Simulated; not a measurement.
# Collinear magnetic orders of 1 ML Ni on Au(001), 2 substrate layers

Aim: find out whether 1 ML Ni on Au(001), 2 substrate layers carries moments, and which collinear order costs least.

Program: an electronic-structure code. Level of theory: PBE; plane-wave spin-polarised DFT, collinear, PAW, self-consistent single point; PAW set soft_1. Results are calculated unless marked as measured.

This is a report of a sequence of runs, with most program output left out.

### 1. The structure

The cell holds 3 atoms: 2 Au and 1 Ni. Cell: a = 2.878 Å, b = 2.878 Å, c = 17.777 Å, α = 90.0°, β = 90.0°, γ = 90.0°. pseudomorphic film on the measured substrate lattice, hard-sphere layer spacings, unrelaxed, 14 A of vacuum. Vacuum lies along c.

### 2. Run 1 (ferro +)

A self-consistent run from these starting moments shows which magnetic state they lead to.

All moments start parallel, the simplest order.

Contents of input.yaml:

```yaml
crystal:
  lattice:
    - [2.877925, 0.0, 0.0]
    - [0.0, 2.877925, 0.0]
    - [0.0, 0.0, 17.777301]
  atoms:
    - { symbol: Au, position: [0.0, 0.0, 0.393761] }
    - { symbol: Au, position: [0.5, 0.5, 0.508232] }
    - { symbol: Ni, position: [0.0, 0.0, 0.606239], spin: 1.0 }
magnetization:
  spin_polarized: true
kpoints:
  mp_grid: { grid: [16, 16, 1] }
hamiltonian:
  xc: pbe
  pseudopotentials: { kind: paw, paw: { folder: soft_1 } }
scf:
  occupations: { method: fermi_dirac, width: 0.1 }
  lower_state_search: "off"
checkpoint:
  write: ground.run
  compress: false
  write_wavefunctions: false
  write_every: 100000
```

Run with:

```
$ dft run input.yaml --threads 4 --pin off --max-ram 8192MiB --backend cpu --events-out ev --progress --plain --runs-dir out
```

Run time: 17 s. Hardware: 4 threads of Arm Neoverse V2, shared host; peak memory 0.59 GiB; 62 s of CPU time.

Site moment by atom:

```tsv
atom	site moment (μB)
Au1	-0.006
Au2	0.020
Ni3	0.708
```

The run ends ferromagnetic, with moments up to 0.708 μB.

### 3. Run 2 (antiferro q=(1/2,1/2,0) +−)

Wavevectors q are in fractions of the reciprocal vectors of the first cell as typed.

Opposed moments come next; the k mesh has the same density, so that energies compare.

This order needs a doubled cell of 6 atoms.

input.yaml, the sections that differ from step 2:

```yaml
crystal:
  lattice:
    - [5.75585, 0.0, 0.0]
    - [2.877925, 2.877925, 0.0]
    - [0.0, 0.0, 17.777301]
  atoms:
    - { symbol: Au, position: [0.0, 0.0, 0.393761] }
    - { symbol: Au, position: [0.5, 0.0, 0.393761] }
    - { symbol: Au, position: [0.0, 0.5, 0.508232] }
    - { symbol: Au, position: [0.5, 0.5, 0.508232] }
    - { symbol: Ni, position: [0.0, 0.0, 0.606239], spin: 1.0 }
    - { symbol: Ni, position: [0.5, 0.0, 0.606239], spin: -1.0 }
kpoints:
  mp_grid: { grid: [8, 16, 1] }
# magnetization, hamiltonian, scf, checkpoint: as in step 2
```

The job ended after 23 s (4 threads; peak memory 1 GiB; 88 s of CPU time).

Site moment by atom:

```tsv
atom	site moment (μB)
Au1	0.002
Au2	-0.002
Au3	0.000
Au4	0.000
Ni5	0.218
Ni6	-0.218
```

The run ends antiferromagnetic, with moments up to 0.218 μB, 11.1 meV an atom above the first run in free energy.

### 4. Order 3, typed as antiferro q=(0,1/2,0) +−

This order needs a doubled cell of 6 atoms.

This run holds the same structure in another cell (a 5.756 → 2.878 Å, b 4.070 → 5.756 Å, γ 45.0 → 90.0°).

input.yaml, the sections that differ from step 3:

```yaml
crystal:
  lattice:
    - [2.877925, 0.0, 0.0]
    - [0.0, 5.75585, 0.0]
    - [0.0, 0.0, 17.777301]
  atoms:
    - { symbol: Au, position: [0.0, 0.0, 0.393761] }
    - { symbol: Au, position: [0.0, 0.5, 0.393761] }
    - { symbol: Au, position: [0.5, 0.25, 0.508232] }
    - { symbol: Au, position: [0.5, 0.75, 0.508232] }
    - { symbol: Ni, position: [0.0, 0.0, 0.606239], spin: 1.0 }
    - { symbol: Ni, position: [0.0, 0.5, 0.606239], spin: -1.0 }
kpoints:
  mp_grid: { grid: [16, 8, 1] }
# magnetization, hamiltonian, scf, checkpoint: as in step 3
```

Wall time 32 s (4 threads); peak memory 1.3 GiB; 2.1 min of CPU time.

Site moment by atom:

```tsv
atom	site moment (μB)
Au1	-0.006
Au2	0.006
Au3	0.000
Au4	0.000
Ni5	0.607
Ni6	-0.607
```

The run ends antiferromagnetic, with moments up to 0.607 μB, 6.63 meV an atom above the first run in free energy.

### 5. Ranking

Lowest of the starts tried; no proof of the ground state. Ranking, by row:

```tsv
typed order	final state	order kept	energy over the lowest (meV an atom)	energy (meV a magnetic atom)	largest moment (μB)	net moment (μB a cell)	atoms
ferro +	ferromagnetic	yes	0	0	0.708	0.684	3
antiferro q=(0,1/2,0) +-	antiferromagnetic	yes	6.628	19.88	0.607	0	6
antiferro q=(1/2,1/2,0) +-	antiferromagnetic	yes	11.08	33.24	0.218	0	6
```

### 6. Against a Heisenberg model

Couplings from a run on the lowest state (constrained moments), the nearest shells, then any above a tenth of the largest J:

```tsv
pair	distance (Å)	mean J (meV)	range within the shell (meV)
Ni–Ni	2.88	5.55	0
Ni–Ni	4.07	-0.0518	0
Ni–Ni	5.76	0.0460	0
Ni–Ni	6.44	-0.0250	0
```

With E = −Σ J e·e over ordered pairs, summed pair by pair out to 8.14 Å, the orders cost (meV a magnetic atom):

```tsv
typed order	self-consistent	from the couplings
ferro +	0.0	0.0
antiferro q=(0,1/2,0) +-	19.9	21.6
antiferro q=(1/2,1/2,0) +-	33.2	44.0
```

### 7. Outcome

| Quantity | Value |
| --- | --- |
| lowest state found | ferromagnetic (typed ferro +) |
| largest site moment in that state | 0.708 μB |
| net moment a cell in that state | 0.68 μB |
| next state | antiferromagnetic, 19.9 meV a magnetic atom higher |

What this shows: Of the runs that finished, the ferromagnetic state from the start «ferro +» lies lowest, with moments up to 0.708 μB, 20 meV a magnetic atom below the next, an antiferromagnetic state. The couplings rank the orders as the self-consistent runs do; the largest miss is 10.8 meV, on an order at 33.2 meV. These are free energies at a smearing of 0.1 eV; extrapolated to zero width the step to the next state is 23.5 meV a magnetic atom.

What this leaves open: Only free energies at a smearing of 0.1 eV are compared; with states at the Fermi level the differences shift at zero width. Only 3 distinct end states were reached, which is no proof of the ground state: further patterns and wavevectors are not in the ranking. The program's own search for lower states was off in the run that this rests on.

[Logs and program files are shortened in this print: banners, set-up blocks, solver, clock and traceback lines can be left out without a mark of their own.]

[Logs are printed without paths, hosts, clocks, repeated set-up lines and the standing remarks that a program may print on its own settings, such as how far it seeks lower states.]

[Hosts, paths, dates, database ids (printed as entryN), source tags and the programs' standing remarks are cut or masked in the printed files.]

[Where a cell is said to come from a database of computed structures, the database is the Materials Project.]
